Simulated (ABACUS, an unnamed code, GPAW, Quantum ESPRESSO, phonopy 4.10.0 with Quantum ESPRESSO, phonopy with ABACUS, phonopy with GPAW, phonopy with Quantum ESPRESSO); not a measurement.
# LiMgBr3 (Pm-3m): zone-centre modes from displaced atoms

Aim: the zone-centre modes of LiMgBr3 (Pm-3m) from the forces on displaced atoms, in more than one program.

Main program and level: Quantum ESPRESSO 7.5; DFT LDA, plane waves, GBRV ultrasoft pseudopotentials (first level).

The structure was built from a prototype and need not be the compound's stable phase.

**1. Starting point**

The structure is cubic, space group Pm-3m (No. 221). The conventional cell has a = 5.253 Å, b = 5.253 Å, c = 5.253 Å, α = 90.00°, β = 90.00°, γ = 90.00°. Nearest to Li lie 12 Br at 3.71 Å. Nearest to Mg lie 6 Br at 2.63 Å. Br has 2 Mg at 2.63 Å nearest. Farther neighbours and most contacts between anions are not listed.

Structure file:

```cif
data_structure
_symmetry_space_group_name_H-M 'P 1'
_symmetry_Int_Tables_number 1
_cell_length_a 5.2528
_cell_length_b 5.2528
_cell_length_c 5.2528
_cell_angle_alpha 90.000
_cell_angle_beta 90.000
_cell_angle_gamma 90.000
_cell_volume 144.93
loop_
_atom_site_label
_atom_site_type_symbol
_atom_site_fract_x
_atom_site_fract_y
_atom_site_fract_z
_atom_site_occupancy
Li1 Li 0.00000 0.00000 0.00000 1
Mg2 Mg 0.50000 0.50000 0.50000 1
Br3 Br 0.50000 0.50000 0.00000 1
Br4 Br 0.50000 0.00000 0.50000 1
Br5 Br 0.00000 0.50000 0.50000 1
```

**2. A first look**

A cheap run with smearing and empty bands tells whether the crystal has a gap, which sets the smearing width and the k meshes later on.

This step: DFT LDA, scalar-relativistic, plane waves, PAW; PAW set soft_1 (unnamed code).

input.yaml

```yaml
crystal:
  lattice:
    - [5.2528, 0.0, 0.0]
    - [0.0, 5.2528, 0.0]
    - [0.0, 0.0, 5.2528]
  atoms:
    - { symbol: Li, position: [0.0, 0.0, 0.0] }
    - { symbol: Mg, position: [0.5, 0.5, 0.5] }
    - { symbol: Br, position: [0.5, 0.5, 0.0] }
    - { symbol: Br, position: [0.5, 0.0, 0.5] }
    - { symbol: Br, position: [0.0, 0.5, 0.5] }
kpoints:
  mp_grid: { grid: [4, 4, 4] }
hamiltonian:
  xc: lda
  pseudopotentials: { kind: paw, paw: { folder: soft_1 }, xc_functional: pbe }
scf:
  occupations: { method: gaussian, width: 0.1 }
output:
  forces: true
  stress: true
  eigenvalues: true
```

Command:

```bash
> dft run input.yaml --threads 2 --pin off --max-ram 5120MiB --backend cpu --events-out ev --progress --plain --runs-dir out
```

Numbers of over 12 decimals in the logs are rounded to 6 here.

The log of the run:

```text
Engine: dft, x86_64-unknown-linux-gnu
Pseudopotentials: kind: paw
Pseudopotential: Li, paw, valence charge 3, recommended cutoff 420 eV (normal), soft_1/Li.paw
Pseudopotential: Mg, paw, valence charge 10, recommended cutoff 420 eV (normal), soft_1/Mg.paw
Pseudopotential: Br, paw, valence charge 7, recommended cutoff 420 eV (normal), soft_1/Br.paw
Functional definition: SPW92
  exchange = slater_x
  correlation = pw_c
Crystal: 5 atoms, lattice volume = 144.935 Å³
Basis set: ecut = 420 eV, 2897 PW (Γ)
Bands: 22, of which v1, the nominal top of the filled ones, is band 17 counted from 1 (16 counted from 0)
Symmetry: 48 space group operations
Space group: Pm-3m (ITA 221), of the structure as read, at distance tolerance 5.3e-5 Å
k-points: 10 of 64
Non-local potential: Li, projectors of the file, l = 0: 3, l = 1: 2, l = 2: 1
Non-local potential: Mg, projectors of the file, l = 0: 3, l = 1: 2, l = 2: 1
[...]
Σ components = -10190.965907   (vs F -10190.965907, Δ=0.00e0)
--- Forces (eV/Å), atoms counted from 1 ---
  atom   1  Li    -0.00000000    -0.00000000    -0.00000000
  atom   2  Mg     0.00000000    -0.00000000     0.00000000
  atom   3  Br     0.00000000     0.00000000    -0.00000000
  atom   4  Br     0.00000000    -0.00000000    -0.00000000
  atom   5  Br     0.00000000     0.00000000     0.00000000
  max |Σ_I F_I| component: 1.16e-28 eV/Å
--- Stress (GPa, compression-positive) ---
       -1.799744       0.000000       0.000000
        0.000000      -1.799744       0.000000
        0.000000       0.000000      -1.799744
  P = ⅓ Tr σ = -1.7997 GPa (-17.997 kbar)
--- Band table (eV; the first three rows and the last of 10) ---
  k-point 0: bands = [... 13 lower, 0.7501, 1.0223, 1.0223, 1.0223, 4.2185, 4.4743, 8.4483, 8.4483]
  k-point 1: bands = [... 13 lower, 0.5310, 0.6250, 0.9485, 0.9485, 5.0213, 5.2980, 7.5801, 8.3252]
  k-point 2: bands = [... 13 lower, 0.2172, 0.5082, 0.9450, 0.9450, 6.2263, 6.3748, 6.5603, 8.1167]
  k-point 9: bands = [... 13 lower, 0.4420, 1.6062, 1.6062, 1.6062, 5.1530, 7.2968, 7.2968, 7.2968]
[key lines of the parts left out:]
SCF converged after 7 iterations
Free energy (F): -10190.965907 eV
Fermi energy:    2.915076 eV
```

Run time: 0.89 s. Hardware: 2 threads of Intel Xeon Platinum 8488C (Sapphire Rapids), shared host; peak memory 0.4 GiB; 1.6 s of CPU time.

Worked out from the results:

```
pressure          : -1.800 GPa
gap on the k-mesh : 2.612 eV
volume per atom   : 28.99 Å³
```

A gap of 2.6 eV opens on this mesh, so the crystal is taken as an insulator; the start stands at -1.8 GPa.

**3. The level's own cell, Quantum ESPRESSO LDA**

A level has its own equilibrium cell, which is sought here; levels that aren't relaxed below take the first one's cell. Plane waves with GBRV ultrasoft potentials: the basis doesn't move with the atoms and converges with the cutoff.

This step: DFT LDA, plane waves, GBRV ultrasoft pseudopotentials (Quantum ESPRESSO 7.5).

relax.py

```python
import os
import numpy as np
from ase.io import read, write
from ase.calculators.espresso import Espresso, EspressoProfile
from ase.constraints import FixSymmetry
from ase.optimize import BFGS
from ase.filters import FrechetCellFilter

def calculator(label):
    return Espresso(profile=EspressoProfile(command='mpirun -n 2 pw.x -nk 2', pseudo_dir=os.path.abspath('pseudo')), directory=label,
                    pseudopotentials={'Li': 'Li.upf', 'Mg': 'Mg.upf', 'Br': 'Br.upf'}, kpts=(4, 4, 4),
                    input_data=dict(ecutwfc=61.0, ecutrho=366.0, occupations='smearing', smearing='gaussian', degauss=0.002, conv_thr=1e-10,
                                    mixing_beta=0.7, electron_maxstep=200, tprnfor=True, tstress=True))

atoms = read('POSCAR')
atoms.set_constraint(FixSymmetry(atoms, symprec=1e-3))
atoms.calc = calculator('relax')
opt = BFGS(FrechetCellFilter(atoms), trajectory='relax.traj')
if not opt.run(fmax=0.002, steps=80):
    raise RuntimeError('relaxation not converged')
print('cell', atoms.cell.cellpar().round(4), 'volume per atom', round(atoms.get_volume() / len(atoms), 4))
```

POSCAR

```
Li Mg Br
 1.0000000000000000
     5.2527999999999997    0.0000000000000000    0.0000000000000000
     0.0000000000000000    5.2527999999999997    0.0000000000000000
     0.0000000000000000    0.0000000000000000    5.2527999999999997
 Li  Mg  Br 
   1   1   3
Direct
  0.0000000000000000  0.0000000000000000  0.0000000000000000
  0.4999999999999999  0.4999999999999999  0.4999999999999999
  0.4999999999999999  0.4999999999999999  0.0000000000000000
  0.4999999999999999  0.0000000000000000  0.4999999999999999
  0.0000000000000000  0.4999999999999999  0.4999999999999999
```

Command:

```bash
> python relax.py
```

The log of the run:

```text
[clock times left out]
Step          Energy          fmax
BFGS:    0    -3802.589748        0.328743
BFGS:    1    -3802.594269        0.315955
BFGS:    2    -3802.643524        0.035325
BFGS:    3    -3802.644250        0.002991
BFGS:    4    -3802.644253        0.000199
cell [ 5.1385  5.1385  5.1385 90.     90.     90.    ] volume per atom 27.1361
```

Step by step:

```
step  energy less that of the first step (eV)  volume (Å³)
   1                                   0.0000       144.93
   2                                  -0.0045       144.53
   3                                  -0.0538       134.81
   4                                  -0.0545       135.75
   5                                  -0.0545       135.68
```

```
conventional cell, symmetrised  before  after  change
                         a (Å)   5.253  5.139  -2.2 %
                         b (Å)   5.253  5.139  -2.2 %
                         c (Å)   5.253  5.139  -2.2 %
              volume (Å³/atom)   28.99  27.14  -6.4 %
```

Final coordinates:

```xyz
5
Lattice="5.1385 0.0000 0.0000 0.0000 5.1385 0.0000 0.0000 0.0000 5.1385" Properties=species:S:1:pos:R:3 pbc="T T T"
Li    0.0000    0.0000    0.0000
Mg    2.5693    2.5693    2.5693
Br    2.5693    2.5693    0.0000
Br    2.5693    0.0000    2.5693
Br    0.0000    2.5693    2.5693
```

Numbers from this step:

```
volume per atom : 27.14 Å³
```

The cutoff is raised for this step, since the stress converges more slowly than the forces and a low one would shrink the cell.

**4. Displaced cells, Quantum ESPRESSO LDA (own cell)**

At the zone centre all cells move alike, so single atoms of the unit cell are moved, by 0.02 Å along the few directions that symmetry leaves unlike.

forces.py

```python
import os
import numpy as np
from ase.io import read, write
from ase.calculators.espresso import Espresso, EspressoProfile
from glob import glob

def calculator(label):
    return Espresso(profile=EspressoProfile(command='mpirun -n 2 pw.x -nk 2', pseudo_dir=os.path.abspath('pseudo')), directory=label,
                    pseudopotentials={'Li': 'Li.upf', 'Mg': 'Mg.upf', 'Br': 'Br.upf'}, kpts=(4, 4, 4),
                    input_data=dict(ecutwfc=45.0, ecutrho=270.0, occupations='smearing', smearing='gaussian', degauss=0.002, conv_thr=1e-10,
                                    mixing_beta=0.7, electron_maxstep=200, tprnfor=True, tstress=False))

forces = []
for name in sorted(glob('POSCAR-*')):
    atoms = read(name, format='vasp')
    atoms.calc = calculator(name.replace('POSCAR', 'disp'))
    forces.append(atoms.get_forces())
    print(name, 'energy', round(atoms.get_potential_energy(), 6), 'eV  largest force', round(float(abs(forces[-1]).max()), 5), 'eV/A', flush=True)
np.save('forces.npy', np.array(forces))
```

POSCAR

```
Li Mg Br
 1.0000000000000000
     5.1385314999999991    0.0000000000000000    0.0000000000000000
     0.0000000000000000    5.1385314999999991    0.0000000000000000
     0.0000000000000000    0.0000000000000000    5.1385314999999991
 Li  Mg  Br 
   1   1   3
Direct
  0.0000000000000000  0.0000000000000000  0.0000000000000000
  0.5000000000000000  0.5000000000000000  0.5000000000000000
  0.5000000000000000  0.5000000000000000  0.0000000000000000
  0.5000000000000000  0.0000000000000000  0.5000000000000000
  0.0000000000000000  0.5000000000000000  0.5000000000000000
```

displace.py

```python
import phonopy
from phonopy.interface.calculator import read_crystal_structure, write_supercells_with_displacements

cell, info = read_crystal_structure('POSCAR', interface_mode='vasp')
ph = phonopy.Phonopy(cell, supercell_matrix=[1, 1, 1], primitive_matrix='P')
ph.generate_displacements(distance=0.02)
write_supercells_with_displacements('vasp', ph.supercell, ph.supercells_with_displacements)
ph.save('phonopy_disp.yaml')
print(len(ph.supercells_with_displacements), 'displaced supercells of', len(ph.supercell), 'atoms')
```

Command:

```bash
> python displace.py
> python forces.py
```

The log of the run:

```text
POSCAR-001 energy -3802.639779 eV  largest force 0.01552 eV/A
POSCAR-002 energy -3802.638833 eV  largest force 0.09434 eV/A
POSCAR-003 energy -3802.638837 eV  largest force 0.10636 eV/A
```

The largest force components lie between 0.016 and 0.11 eV/Å. The forces are taken at 45 Ry, well under the cutoff of the relaxation, so they carry a larger basis error.

**5. From forces to phonons, Quantum ESPRESSO LDA (own cell)**

Forces over shifts give the constants, symmetry fills in the rest, and the drift of the forces is removed so that the acoustic modes vanish at Γ.

phonons.py

```python
import numpy as np
import phonopy

ph = phonopy.load('phonopy_disp.yaml', produce_fc=False, is_nac=False)
f = np.load('forces.npy')
ph.forces = f - f.mean(axis=1, keepdims=True)
ph.produce_force_constants()
ph.symmetrize_force_constants()
ph.run_qpoints([[0, 0, 0]])
print('THz', np.round(ph.qpoints.frequencies[0], 3))
ph.set_irreps([0, 0, 0], degeneracy_tolerance=0.05)
ph.show_irreps()
```

Command:

```bash
> python phonons.py
```

The log of the run:

```text
THz [-5.373 -5.373 -5.373 -0.524 -0.524 -0.524 -0.    -0.     0.     2.476
  2.476  2.476  7.699  7.699  7.699]

-------------------------------
  Irreducible representations
-------------------------------
q-point: [0. 0. 0.]
Point group: m-3m
Point group at q-point: m-3m

Original rotation matrices:

     1         2         3         4         5         6
 --------  --------  --------  --------  --------  --------
  1  0  0  -1  0  0   0 -1  0   0  1  0  -1  0  0   1  0  0
  0  1  0   0 -1  0   1  0  0  -1  0  0   0 -1  0   0  1  0
  0  0  1   0  0 -1   0  0  1   0  0 -1   0  0  1   0  0 -1

     7         8         9        10        11        12
 --------  --------  --------  --------  --------  --------
  0  1  0   0 -1  0   1  0  0  -1  0  0   0 -1  0   0  1  0
 -1  0  0   1  0  0   0 -1  0   0  1  0  -1  0  0   1  0  0
  0  0  1   0  0 -1   0  0 -1   0  0  1   0  0 -1   0  0  1

    13        14        15        16        17        18
 --------  --------  --------  --------  --------  --------
 -1  0  0   1  0  0   0  1  0   0 -1  0   0  0  1   0  0 -1
  0  1  0   0 -1  0   1  0  0  -1  0  0   1  0  0  -1  0  0
  0  0 -1   0  0  1   0  0 -1   0  0  1   0  1  0   0 -1  0

    19        20        21        22        23        24
 --------  --------  --------  --------  --------  --------
  0  0  1   0  0 -1   0  0  1   0  0 -1   0  0  1   0  0 -1
  0 -1  0   0  1  0  -1  0  0   1  0  0   0  1  0   0 -1  0
  1  0  0  -1  0  0   0 -1  0   0  1  0  -1  0  0   1  0  0

    25        26        27        28        29        30
 --------  --------  --------  --------  --------  --------
  0  0 -1   0  0  1   0  0 -1   0  0  1   0  0 -1   0  0  1
  1  0  0  -1  0  0   0 -1  0   0  1  0  -1  0  0   1  0  0
  0 -1  0   0  1  0  -1  0  0   1  0  0   0  1  0   0 -1  0

    31        32        33        34        35        36
 --------  --------  --------  --------  --------  --------
  0  0 -1   0  0  1   0  1  0   0 -1  0   1  0  0  -1  0  0
[...]
37        38        39        40        41        42
 --------  --------  --------  --------  --------  --------
[...]
43        44        45        46        47        48
 --------  --------  --------  --------  --------  --------
[...]
Transformation matrix:

 1.000  0.000  0.000
 0.000  1.000  0.000
 0.000  0.000  1.000

Rotation matrices after transformation matrix:

     E         i        C4        S4       C4^2       sgh
 --------  --------  --------  --------  --------  --------
[...]
C4        S4       C4^2       sgh       C2        sgd
 --------  --------  --------  --------  --------  --------
[...]
C4^2       sgh       C2        sgd       C3        S6
 --------  --------  --------  --------  --------  --------
[...]
C2        sgd       C3        S6        C4        S4
 --------  --------  --------  --------  --------  --------
[...]
C3        S6        C2        sgd       C3        S6
 --------  --------  --------  --------  --------  --------
[...]
C4        S4        C3        S6        C4        S4
 --------  --------  --------  --------  --------  --------
[...]
0  1  0   0 -1  0   0  0  1   0  0 -1   0  0  1   0  0 -1
  1  0  0  -1  0  0   1  0  0  -1  0  0   0 -1  0   0  1  0

    C3        S6        C2        sgd       C3        S6
 --------  --------  --------  --------  --------  --------
  0 -1  0   0  1  0  -1  0  0   1  0  0   0 -1  0   0  1  0
  0  0  1   0  0 -1   0  0  1   0  0 -1   0  0 -1   0  0  1
 -1  0  0   1  0  0   0  1  0   0 -1  0   1  0  0  -1  0  0

    C2        sgd       C3        S6        C4        S4
 --------  --------  --------  --------  --------  --------
 -1  0  0   1  0  0   0  1  0   0 -1  0   1  0  0  -1  0  0
  0  0 -1   0  0  1   0  0 -1   0  0  1   0  0 -1   0  0  1
  0 -1  0   0  1  0  -1  0  0   1  0  0   0  1  0   0 -1  0

Character table:

  1 (  -5.373): T1u
    ( 3,   0.0) ( 3, 180.0) ( 1,   0.0) ( 1, 180.0) ( 1, 180.0) ( 1,   0.0)
    ( 1,   0.0) ( 1, 180.0) ( 1, 180.0) ( 1,   0.0) ( 1, 180.0) ( 1,   0.0)
    ( 1, 180.0) ( 1,   0.0) ( 1, 180.0) ( 1,   0.0) ( 0,   0.0) ( 0,   0.0)
    ( 1, 180.0) ( 1,   0.0) ( 0,   0.0) ( 0,   0.0) ( 1,   0.0) ( 1, 180.0)
    ( 0,   0.0) ( 0,   0.0) ( 1, 180.0) ( 1,   0.0) ( 0,   0.0) ( 0,   0.0)
    ( 1,   0.0) ( 1, 180.0) ( 0,   0.0) ( 0,   0.0) ( 1,   0.0) ( 1, 180.0)
    ( 0,   0.0) ( 0,   0.0) ( 1, 180.0) ( 1,   0.0) ( 0,   0.0) ( 0,   0.0)
    ( 1, 180.0) ( 1,   0.0) ( 0,   0.0) ( 0,   0.0) ( 1,   0.0) ( 1, 180.0)

  4 (  -0.524): T2u
    ( 3,   0.0) ( 3, 180.0) ( 1, 180.0) ( 1,   0.0) ( 1, 180.0) ( 1,   0.0)
    ( 1, 180.0) ( 1,   0.0) ( 1, 180.0) ( 1,   0.0) ( 1,   0.0) ( 1, 180.0)
    ( 1, 180.0) ( 1,   0.0) ( 1,   0.0) ( 1, 180.0) ( 0,   0.0) ( 0,   0.0)
    ( 1,   0.0) ( 1, 180.0) ( 0,   0.0) ( 0,   0.0) ( 1, 180.0) ( 1,   0.0)
    ( 0,   0.0) ( 0,   0.0) ( 1,   0.0) ( 1, 180.0) ( 0,   0.0) ( 0,   0.0)
    ( 1, 180.0) ( 1,   0.0) ( 0,   0.0) ( 0,   0.0) ( 1, 180.0) ( 1,   0.0)
    ( 0,   0.0) ( 0,   0.0) ( 1,   0.0) ( 1, 180.0) ( 0,   0.0) ( 0,   0.0)
    ( 1,   0.0) ( 1, 180.0) ( 0,   0.0) ( 0,   0.0) ( 1, 180.0) ( 1,   0.0)

  7 (  -0.000): T1u
[...]
10 (   2.476): T1u
[...]
13 (   7.699): T1u
    ( 3,   0.0) ( 3, 180.0) ( 1,   0.0) ( 1, 180.0) ( 1, 180.0) ( 1,   0.0)
    ( 1,   0.0) ( 1, 180.0) ( 1, 180.0) ( 1,   0.0) ( 1, 180.0) ( 1,   0.0)
    ( 1, 180.0) ( 1,   0.0) ( 1, 180.0) ( 1,   0.0) ( 0,   0.0) ( 0,   0.0)
    ( 1, 180.0) ( 1,   0.0) ( 0,   0.0) ( 0,   0.0) ( 1,   0.0) ( 1, 180.0)
    ( 0,   0.0) ( 0,   0.0) ( 1, 180.0) ( 1,   0.0) ( 0,   0.0) ( 0,   0.0)
    ( 1,   0.0) ( 1, 180.0) ( 0,   0.0) ( 0,   0.0) ( 1,   0.0) ( 1, 180.0)
    ( 0,   0.0) ( 0,   0.0) ( 1, 180.0) ( 1,   0.0) ( 0,   0.0) ( 0,   0.0)
    ( 1, 180.0) ( 1,   0.0) ( 0,   0.0) ( 0,   0.0) ( 1,   0.0) ( 1, 180.0)
```

Worked out from the results:

```
highest optical zone-centre mode (no LO-TO term) : 256.8 cm⁻¹
lowest optical zone-centre mode                  : -179.2 cm⁻¹
```

No LO-TO term; unit eigenvectors of the mass-weighted matrix. The modes at Γ (shares of kinetic energy by element, %) (negative means imaginary):

```
mode  frequency (cm⁻¹)  symmetry  Li %  Mg %  Br %
   1            -179.2       T1u    95     0     5
   2            -179.2       T1u    95     0     5
   3            -179.2       T1u    95     0     5
   4             -17.5       T2u     0     0   100
   5             -17.5       T2u     0     0   100
   6             -17.5       T2u     0     0   100
   7               0.0       T1u     3     9    88
   8               0.0       T1u     3     9    88
   9               0.0       T1u     3     9    88
  10              82.6       T1u     2    27    70
  11              82.6       T1u     2    27    70
  12              82.6       T1u     2    27    70
  13             256.8       T1u     0    64    36
  14             256.8       T1u     0    64    36
  15             256.8       T1u     0    64    36
```

Displacements in mode 3 (-179.2 cm⁻¹), the largest set to 1:
```
Li1  0.00  0.01  1.00
Mg2  0.00  0.00  0.02
Br3  0.00  0.00  0.00
Br4  0.00  0.00 -0.05
Br5  0.00  0.00 -0.05
```

Displacements in mode 5 (-17.5 cm⁻¹), the largest set to 1:
```
Li1  0.00  0.00  0.00
Mg2  0.00  0.00  0.00
Br3  1.00  0.31  0.00
Br4 -1.00  0.00  0.05
Br5  0.00 -0.31 -0.05
```

The lowest optical mode at Γ is imaginary, 179i cm⁻¹.

(Part 1 of 3 ends here.)

[Host names and launcher messages were left out of these logs when they were recorded.]

[Logs are printed without paths, hosts, clocks, repeated set-up lines and the standing remarks that a program may print on its own settings, such as how far it seeks lower states.]

[Hosts, paths, dates, database ids (printed as entryN), source tags and the programs' standing remarks are cut or masked in the printed files.]
